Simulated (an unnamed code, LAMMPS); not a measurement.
# What went wrong? ionic liquid triethylsulfonium Cl- with Li salt at 300 K (71 atoms)

Program: the unnamed code. The cell: 18 C, 3 S, 45 H, 4 Cl and 1 Li.

Input file input.yaml:

```yaml
crystal:
  lattice:
    - [9.12749, 0.0, 0.0]
    - [0.0, 9.12749, 0.0]
    - [0.0, 0.0, 9.12749]
  atoms:
    - { symbol: C, position: [0.0579, 0.86146, 0.44135] }
    - { symbol: C, position: [0.0968, 0.01194, 0.38346] }
    - { symbol: S, position: [0.20185, 0.11418, 0.52431] }
    - { symbol: C, position: [0.21046, 0.27762, 0.41495] }
    - { symbol: C, position: [0.29503, 0.397, 0.49973] }
    - { symbol: C, position: [0.38106, 0.04472, 0.47415] }
    - { symbol: C, position: [0.43367, 0.90547, 0.55395] }
    - { symbol: H, position: [0.9745, 0.81975, 0.36954] }
    - { symbol: H, position: [0.14755, 0.78081, 0.43137] }
    - { symbol: H, position: [0.00485, 0.85469, 0.54695] }
    - { symbol: H, position: [0.15751, 0.01245, 0.279] }
    - { symbol: H, position: [0.99241, 0.07056, 0.36459] }
    - { symbol: H, position: [0.09901, 0.32367, 0.39677] }
    - { symbol: H, position: [0.26326, 0.25104, 0.31152] }
    - { symbol: H, position: [0.22656, 0.42613, 0.60759] }
    - { symbol: H, position: [0.30799, 0.49047, 0.43812] }
    - { symbol: H, position: [0.40534, 0.36513, 0.53052] }
    - { symbol: H, position: [0.46213, 0.13443, 0.5021] }
    [... 47 atom lines left out ...]
    - { symbol: H, position: [0.40044, 0.50977, 0.76821] }
    - { symbol: Cl, position: [0.93342, 0.26798, 0.94692] }
    - { symbol: Cl, position: [0.87007, 0.51232, 0.52283] }
    - { symbol: Cl, position: [0.40435, 0.72571, 0.22192] }
    - { symbol: Cl, position: [0.77084, 0.11015, 0.61806] }
    - { symbol: Li, position: [0.89298, 0.32211, 0.69986] }
kpoints:
  mp_grid: { grid: [1, 1, 1] }
hamiltonian:
  xc: pbe96
  dispersion: d4
scf:
  occupations: { method: fixed }
  max_iter: 75
output:
  forces: true
```

Launch:

```console
$ dft run input.yaml --threads 4 --pin off --max-ram 8192MiB --backend cpu --events-out ev --progress --plain --runs-dir out
```

Output:

```text
Error: YAML parse error: error: line 81 column 7: hamiltonian.xc: unknown variant `pbe96`, expected one of `lda`, `lda-pw`, `pw92`, `pbe`, `pbesol`, `rpbe`, `revpbe`, `blyp`, `pbe0`, `revpbe0`, `b3lyp`, `b3lyp5`, `hse06`, `wpbeh`, `hiss`, `lc_wpbe`, `cam_b3lyp`, `hf`, `r2scan`, `r2scanh`, `r2scan0`, `r2scan50`
  --> <input>:81:7
   |
79 |   mp_grid: { grid: [1, 1, 1] }
80 | hamiltonian:
81 |   xc: pbe96
   |       ^ hamiltonian.xc: unknown variant `pbe96`, expected one of `lda`, `lda-pw`, `pw92`, `pbe`, `pbesol`, `rpbe`, `revpbe`, `blyp`, `pbe0`, `revpbe0`, `b3lyp`, `b3lyp5`, `hse06`, `wpbeh`, `hiss`, `lc_wpbe`, `cam_b3lyp`, `hf`, `r2scan`, `r2scanh`, `r2scan0`, `r2scan50`
82 |   dispersion: d4
83 | scf:
   |
```

Run time: 0.02 s. Hardware: 4 threads of Arm Neoverse V2, shared host; peak memory 0.022 GiB.

What is at fault here, and what would mend it?

An unknown functional: hamiltonian.xc = "pbe96".

The fix is to type the functional by a name that the program lists.

The program refused it before any cycle.

[Logs are printed without paths, hosts, clocks, repeated set-up lines and the standing remarks that a program may print on its own settings, such as how far it seeks lower states.]

[Hosts, paths, dates, database ids (printed as entryN), source tags and the programs' standing remarks are cut or masked in the printed files.]
